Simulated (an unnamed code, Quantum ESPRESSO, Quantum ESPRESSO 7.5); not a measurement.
# Complex bands of ZrO2, fluorite type, lattice constant set to 5.143 Å

How good a tunnel barrier is ZrO2, fluorite type, lattice constant set to 5.143 Å?

Calculated with Quantum ESPRESSO 7.5; plane-wave DFT, LDA, GBRV ultrasoft pseudopotentials (cross-check by the unnamed code with PAW datasets).

## 1. Set-up

It takes space group Fm-3m (No. 225, cubic). Conventional cell: a = 5.143 Å, b = 5.143 Å, c = 5.143 Å, α = 90.00°, β = 90.00°, γ = 90.00°. Nearest to Zr lie 8 O at 2.23 Å. Nearest to O lie 4 Zr at 2.23 Å. Farther neighbours and most contacts between anions are not listed.

## 2. Ground state

pwcond needs a cell whose third axis lies along the current and stands perpendicular to the other two.

Input file scf.in:

```
&control
  prefix = 'scf'
  outdir = './out'
  pseudo_dir = './pseudo'
  calculation = 'scf'
  tprnfor = .true.
/
&system
  ibrav = 0
  nat = 6
  ntyp = 2
  ecutwfc = 40
  ecutrho = 200
  occupations = 'fixed'
  nbnd = 28
/
&electrons
  conv_thr = 1e-09
  mixing_beta = 0.6
  electron_maxstep = 120
/
ATOMIC_SPECIES
  Zr  91.2240  zr_lda_v1.uspp.F.UPF
  O   15.9990  o_lda_v1.2.uspp.F.UPF
CELL_PARAMETERS angstrom
  3.63665017564241 0.00000000000000 0.00000000000000
  0.00000000000000 3.63665017564241 0.00000000000000
  0.00000000000000 0.00000000000000 5.14300000000000
ATOMIC_POSITIONS crystal
  Zr  0.000000000000 0.000000000000 0.000000000000
  O   0.500000000000 0.000000000000 0.250000000000
  O   0.000000000000 0.500000000000 0.250000000000
  Zr  0.500000000000 0.500000000000 0.500000000000
  O   0.500000000000 0.000000000000 0.750000000000
  O   0.000000000000 0.500000000000 0.750000000000
K_POINTS automatic
  6 6 6 0 0 0
```

Started as:

```
OMP_NUM_THREADS=1 mpirun -n 2 pw.x -nk 2 -in scf.in > scf.out
```

The program printed:

```text
Program PWSCF v.7.5 starts
[citation notice left out]

     Parallel version (MPI & OpenMP), running on       2 processor cores
     Number of MPI processes:                 2
     Threads/MPI process:                     1

     MPI processes distributed on     1 nodes
[...]
Current dimensions of program PWSCF are:
     Max number of different atomic species (ntypx) = 10
     Max number of k-points (npk) =  40000
     Max angular momentum in pseudopotentials (lmaxx) =  4
     Found identity + ( -0.5000 -0.5000 -0.5000) symmetry
     This is a supercell, fractional translations are disabled
     Message from routine setup:
     using ibrav=0 with symmetry is DISCOURAGED, use correct ibrav instead

     K-points division:     npool     =       2
     Subspace diagonalization in iterative solution of the eigenvalue problem:
     a serial algorithm will be used

     G-vector sticks info
     --------------------
     sticks:   dense  smooth     PW     G-vecs:    dense   smooth      PW
     Sum         749     593    185                21919    15679    2725

     Using Slab Decomposition

     bravais-lattice index     =            0
     lattice parameter (alat)  =       6.8723  a.u.
     unit-cell volume          =     459.0037 (a.u.)^3
     number of atoms/cell      =            6
     number of atomic types    =            2
     number of electrons       =        48.00
     number of Kohn-Sham states=           28
     kinetic-energy cutoff     =      40.0000  Ry
     charge density cutoff     =     200.0000  Ry
     scf convergence threshold =      1.0E-09
     mixing beta               =       0.6000
     number of iterations used =            8  plain     mixing
     Exchange-correlation= SLA  PZ   NOGX NOGC
                           (   1   1   0   0   0   0   0)

     celldm(1)=   6.872273  celldm(2)=   0.000000  celldm(3)=   0.000000
     celldm(4)=   0.000000  celldm(5)=   0.000000  celldm(6)=   0.000000

     crystal axes: (cart. coord. in units of alat)
               a(1) = (   1.000000   0.000000   0.000000 )
               a(2) = (   0.000000   1.000000   0.000000 )
               a(3) = (   0.000000   0.000000   1.414214 )

     reciprocal axes: (cart. coord. in units 2 pi/alat)
               b(1) = (  1.000000  0.000000  0.000000 )
               b(2) = (  0.000000  1.000000  0.000000 )
               b(3) = (  0.000000  0.000000  0.707107 )

     PseudoPot. # 1 for Zr read from file:
     ./pseudo/zr_lda_v1.uspp.F.UPF
     Pseudo is Ultrasoft + core correction, Zval = 12.0
     Generated by new atomic code, or converted to UPF format
     Using radial grid of  887 points,  6 beta functions with:
                l(1) =   0
                l(2) =   0
                l(3) =   1
                l(4) =   1
                l(5) =   2
                l(6) =   2
     Q(r) pseudized with  6 coefficients,  rinner =    1.200   1.200   1.200
                                                       1.200   1.200

     PseudoPot. # 2 for O  read from file:
     ./pseudo/o_lda_v1.2.uspp.F.UPF
     Pseudo is Ultrasoft + core correction, Zval =  6.0
     Generated by new atomic code, or converted to UPF format
     Using radial grid of  737 points,  5 beta functions with:
                l(1) =   0
                l(2) =   0
                l(3) =   1
                l(4) =   1
                l(5) =   2
     Q(r) pseudized with  8 coefficients,  rinner =    0.900   0.900   0.900
                                                       0.900   0.900

     atomic species   valence    mass     pseudopotential
     Zr               12.00    91.22400     Zr( 1.00)
     O                 6.00    15.99900     O ( 1.00)

     16 Sym. Ops., with inversion, found

   Cartesian axes

     site n.     atom                  positions (alat units)
         1        Zr     tau(   1) = (   0.0000000   0.0000000   0.0000000  )
         2        O      tau(   2) = (   0.5000000   0.0000000   0.3535534  )
         3        O      tau(   3) = (   0.0000000   0.5000000   0.3535534  )
         4        Zr     tau(   4) = (   0.5000000   0.5000000   0.7071068  )
         5        O      tau(   5) = (   0.5000000   0.0000000   1.0606602  )
         6        O      tau(   6) = (   0.0000000   0.5000000   1.0606602  )

     number of k points=    40
                       cart. coord. in units 2pi/alat
        k(    1) = (   0.0000000   0.0000000   0.0000000), wk =   0.0092593
        k(    2) = (   0.0000000   0.0000000   0.1178511), wk =   0.0185185
        k(    3) = (   0.0000000   0.0000000   0.2357023), wk =   0.0185185
        k(    4) = (   0.0000000   0.0000000  -0.3535534), wk =   0.0092593
        k(    5) = (   0.0000000   0.1666667   0.0000000), wk =   0.0370370
        k(    6) = (   0.0000000   0.1666667   0.1178511), wk =   0.0740741
        k(    7) = (   0.0000000   0.1666667   0.2357023), wk =   0.0740741
        k(    8) = (   0.0000000   0.1666667  -0.3535534), wk =   0.0370370
        k(    9) = (   0.0000000   0.3333333   0.0000000), wk =   0.0370370
        k(   10) = (   0.0000000   0.3333333   0.1178511), wk =   0.0740741
[...]
k(   40) = (  -0.5000000  -0.5000000  -0.3535534), wk =   0.0092593

     Dense  grid:    21919 G-vectors     FFT dimensions: (  32,  32,  45)

     Smooth grid:    15679 G-vectors     FFT dimensions: (  27,  27,  40)

     Estimated max dynamical RAM per process >      68.36 MB

     Estimated total dynamical RAM >     131.36 MB

     Check: negative core charge=   -0.000004

     Initial potential from superposition of free atoms

     starting charge      47.9964, renormalised to      48.0000

     negative rho (up, down):  1.242E-01 0.000E+00
     Starting wfcs are   42 randomized atomic wfcs

     total cpu time spent up to now is        2.9 secs

     per-process dynamical memory:    40.2 Mb

     Self-consistent Calculation

     iteration #  1     ecut=    40.00 Ry     beta= 0.60
     Davidson diagonalization with overlap
     ethr =  1.00E-02,  avg # of iterations =  2.0

     negative rho (up, down):  1.283E-01 0.000E+00

     total cpu time spent up to now is        5.7 secs

     total energy              =    -327.69938853 Ry
     estimated scf accuracy    <       2.23565252 Ry

     iteration #  2     ecut=    40.00 Ry     beta= 0.60
[...]
negative rho (up, down):  1.293E-01 0.000E+00

[...]
total energy              =    -328.11067162 Ry
     estimated scf accuracy    <       2.93605690 Ry

     iteration #  3     ecut=    40.00 Ry     beta= 0.60
[...]
negative rho (up, down):  1.309E-01 0.000E+00

[...]
total energy              =    -328.69156321 Ry
     estimated scf accuracy    <       0.01561325 Ry

     iteration #  4     ecut=    40.00 Ry     beta= 0.60
[...]
negative rho (up, down):  1.317E-01 0.000E+00

[...]
total energy              =    -328.69797719 Ry
     estimated scf accuracy    <       0.02275960 Ry

     iteration #  5     ecut=    40.00 Ry     beta= 0.60
[...]
negative rho (up, down):  1.329E-01 0.000E+00

[...]
total energy              =    -328.70036939 Ry
     estimated scf accuracy    <       0.00093916 Ry

     iteration #  6     ecut=    40.00 Ry     beta= 0.60
[...]
negative rho (up, down):  1.325E-01 0.000E+00

[...]
total energy              =    -328.70095227 Ry
     estimated scf accuracy    <       0.00638899 Ry

     iteration #  7     ecut=    40.00 Ry     beta= 0.60
[...]
negative rho (up, down):  1.325E-01 0.000E+00

[...]
total energy              =    -328.70133487 Ry
     estimated scf accuracy    <       0.00081861 Ry

     iteration #  8     ecut=    40.00 Ry     beta= 0.60
[...]
negative rho (up, down):  1.324E-01 0.000E+00

[...]
total energy              =    -328.70126644 Ry
     estimated scf accuracy    <       0.00046177 Ry

     iteration #  9     ecut=    40.00 Ry     beta= 0.60
[...]
negative rho (up, down):  1.323E-01 0.000E+00

[...]
total energy              =    -328.70122828 Ry
     estimated scf accuracy    <       0.00016718 Ry

     iteration # 10     ecut=    40.00 Ry     beta= 0.60
[...]
negative rho (up, down):  1.323E-01 0.000E+00

[...]
total energy              =    -328.70125802 Ry
     estimated scf accuracy    <       0.00000223 Ry

     iteration # 11     ecut=    40.00 Ry     beta= 0.60
[...]
negative rho (up, down):  1.324E-01 0.000E+00

[...]
total energy              =    -328.70126022 Ry
     estimated scf accuracy    <       0.00000187 Ry

     iteration # 12     ecut=    40.00 Ry     beta= 0.60
[...]
negative rho (up, down):  1.324E-01 0.000E+00

[...]
total energy              =    -328.70126049 Ry
     estimated scf accuracy    <       0.00000004 Ry

     iteration # 13     ecut=    40.00 Ry     beta= 0.60
[...]
negative rho (up, down):  1.324E-01 0.000E+00

[...]
total energy              =    -328.70126051 Ry
     estimated scf accuracy    <       0.00000004 Ry

     iteration # 14     ecut=    40.00 Ry     beta= 0.60
[...]
negative rho (up, down):  1.324E-01 0.000E+00

[...]
total energy              =    -328.70126052 Ry
     estimated scf accuracy    <       0.00000003 Ry

     iteration # 15     ecut=    40.00 Ry     beta= 0.60
[...]
negative rho (up, down):  1.324E-01 0.000E+00

[...]
total energy              =    -328.70126052 Ry
     estimated scf accuracy    <          1.7E-09 Ry

     iteration # 16     ecut=    40.00 Ry     beta= 0.60
[...]
negative rho (up, down):  1.324E-01 0.000E+00

[...]
End of self-consistent calculation

          k = 0.0000 0.0000 0.0000 (  1923 PWs)   bands (ev):

   -36.6385 -36.5839 -15.1662 -14.6752 -14.6752 -14.5159 -14.5159 -14.5159
    -6.3837  -5.0037  -4.3520  -3.8130   5.5225   6.2759   6.2759   6.2759
     8.2529   8.2529   9.9067   9.9067  10.8506  10.8506  10.8506  11.3818
    14.5509  14.5510  14.9369  15.8852

          k = 0.0000 0.0000 0.1179 (  1943 PWs)   bands (ev):

   -36.6348 -36.5876 -15.1280 -14.6647 -14.6647 -14.5659 -14.5267 -14.5267
    -6.2565  -4.9372  -4.5039  -3.9105   5.7938   6.3541   6.3541   6.5491
     7.9781   7.9781  10.1472  10.1472  10.2544  10.8649  10.8688  10.8688
    14.6258  14.8062  15.0278  15.7766

          k = 0.0000 0.0000 0.2357 (  1968 PWs)   bands (ev):

   -36.6249 -36.5976 -15.0201 -14.6969 -14.6358 -14.6358 -14.5562 -14.5562
    -5.9061  -4.9020  -4.7479  -4.1600   6.5546   6.5868   6.5868   7.3129
     7.4584   7.4584   9.0028   9.7096  10.5438  10.5438  10.8849  10.8849
    14.8386  15.1839  15.2280  15.4977

          k = 0.0000 0.0000-0.3536 (  1964 PWs)   bands (ev):

   -36.6112 -36.6112 -14.8642 -14.8642 -14.5961 -14.5961 -14.5961 -14.5961
    -5.4155  -5.4155  -4.4686  -4.4686   6.9650   6.9650   6.9650   6.9650
     7.6794   7.6794   8.4294   8.4294  10.8038  10.8038  10.8038  10.8038
    15.1520  15.1520  15.3400  15.3400

          k = 0.0000 0.1667 0.0000 (  1944 PWs)   bands (ev):

   -36.6314 -36.5841 -15.1058 -14.7551 -14.6607 -14.6230 -14.5392 -14.5227
    -6.1409  -4.9246  -4.4261  -3.9945   5.8088   6.4168   6.4666   6.7696
     7.9912   8.2807   9.5855  10.0421  10.2548  10.3540  10.8858  11.2598
    14.7611  14.9633  15.1296  15.8877

          k = 0.0000 0.1667 0.1179 (  1955 PWs)   bands (ev):

   -36.6283 -36.5873 -15.0834 -14.7338 -14.6804 -14.6516 -14.5320 -14.5320
    -6.0381  -4.8865  -4.5393  -4.0650   6.0538   6.5260   6.5260   6.9622
     7.8538   7.9828   9.8677  10.1458  10.2435  10.4079  10.4080  10.8005
    14.9835  14.9836  15.2041  15.7514

[...]
highest occupied, lowest unoccupied level (ev):    11.3818   14.5509

!    total energy              =    -328.70126052 Ry
     estimated scf accuracy    <          1.1E-10 Ry

     The total energy is the sum of the following terms:
     one-electron contribution =     -51.79592142 Ry
     hartree contribution      =      54.90448232 Ry
     xc contribution           =     -64.34052153 Ry
     ewald contribution        =    -267.46929990 Ry

     convergence has been achieved in  16 iterations

     negative rho (up, down):  1.324E-01 0.000E+00

     Forces acting on atoms (cartesian axes, Ry/au):

     atom    1 type  1   force =     0.00000000    0.00000000    0.00000000
     atom    2 type  2   force =     0.00000000    0.00000000    0.00000322
     atom    3 type  2   force =     0.00000000    0.00000000    0.00000322
     atom    4 type  1   force =     0.00000000    0.00000000    0.00000000
     atom    5 type  2   force =     0.00000000    0.00000000   -0.00000322
     atom    6 type  2   force =     0.00000000    0.00000000   -0.00000322

     Total force =     0.000006     Total SCF correction =     0.000001

[...]
=------------------------------------------------------------------------------=
   JOB DONE.
=------------------------------------------------------------------------------=
```

Elapsed: 58 s, on 2 MPI ranks of Intel Xeon Platinum 8259CL at 2.50GHz (Skylake/Cascade Lake), shared host; peak memory 0.23 GiB; 1.9 min of CPU time.

Read from the output:

| Item | Value |
| --- | --- |
| free energy | -4472.2085 eV |
| valence top, on the run's zero | 11.38 eV |
| conduction bottom, on the run's zero | 14.55 eV |
| gap by band count | 3.169 eV |

The program's own clock; routines nest. Time by routine:

```csv
routine,wall time (s),calls
PWSCF,57.24,1
electrons,53.76,1
c_bands,45.12,16
cegterg,28.71,320
h_psi,21.37,1309
fftw,18.72,59380
vloc_psi,17.63,1309
sum_band,7.43,16
calbec,2.7,1709
init_run,2.12,1
h_psi:calbec,1.96,1309
add_vuspsi,1.63,1309
s_psi,1.62,1309
cdiaghg,1.36,1289
```

The run needed 16 iterations to bring the estimated error under 1e-09 Ry.

(Continued in part 2 of 3.)

[Logs are printed without paths, hosts, clocks, repeated set-up lines and the standing remarks that a program may print on its own settings, such as how far it seeks lower states.]

[Hosts, paths, dates, database ids (printed as entryN), source tags and the programs' standing remarks are cut or masked in the printed files.]

[Maps of the electrostatic potential energy from the unnamed code leave out the sawtooth potential of an applied field or a dipole correction, so their vacuum need not be flat; planar profiles and work functions include it.]
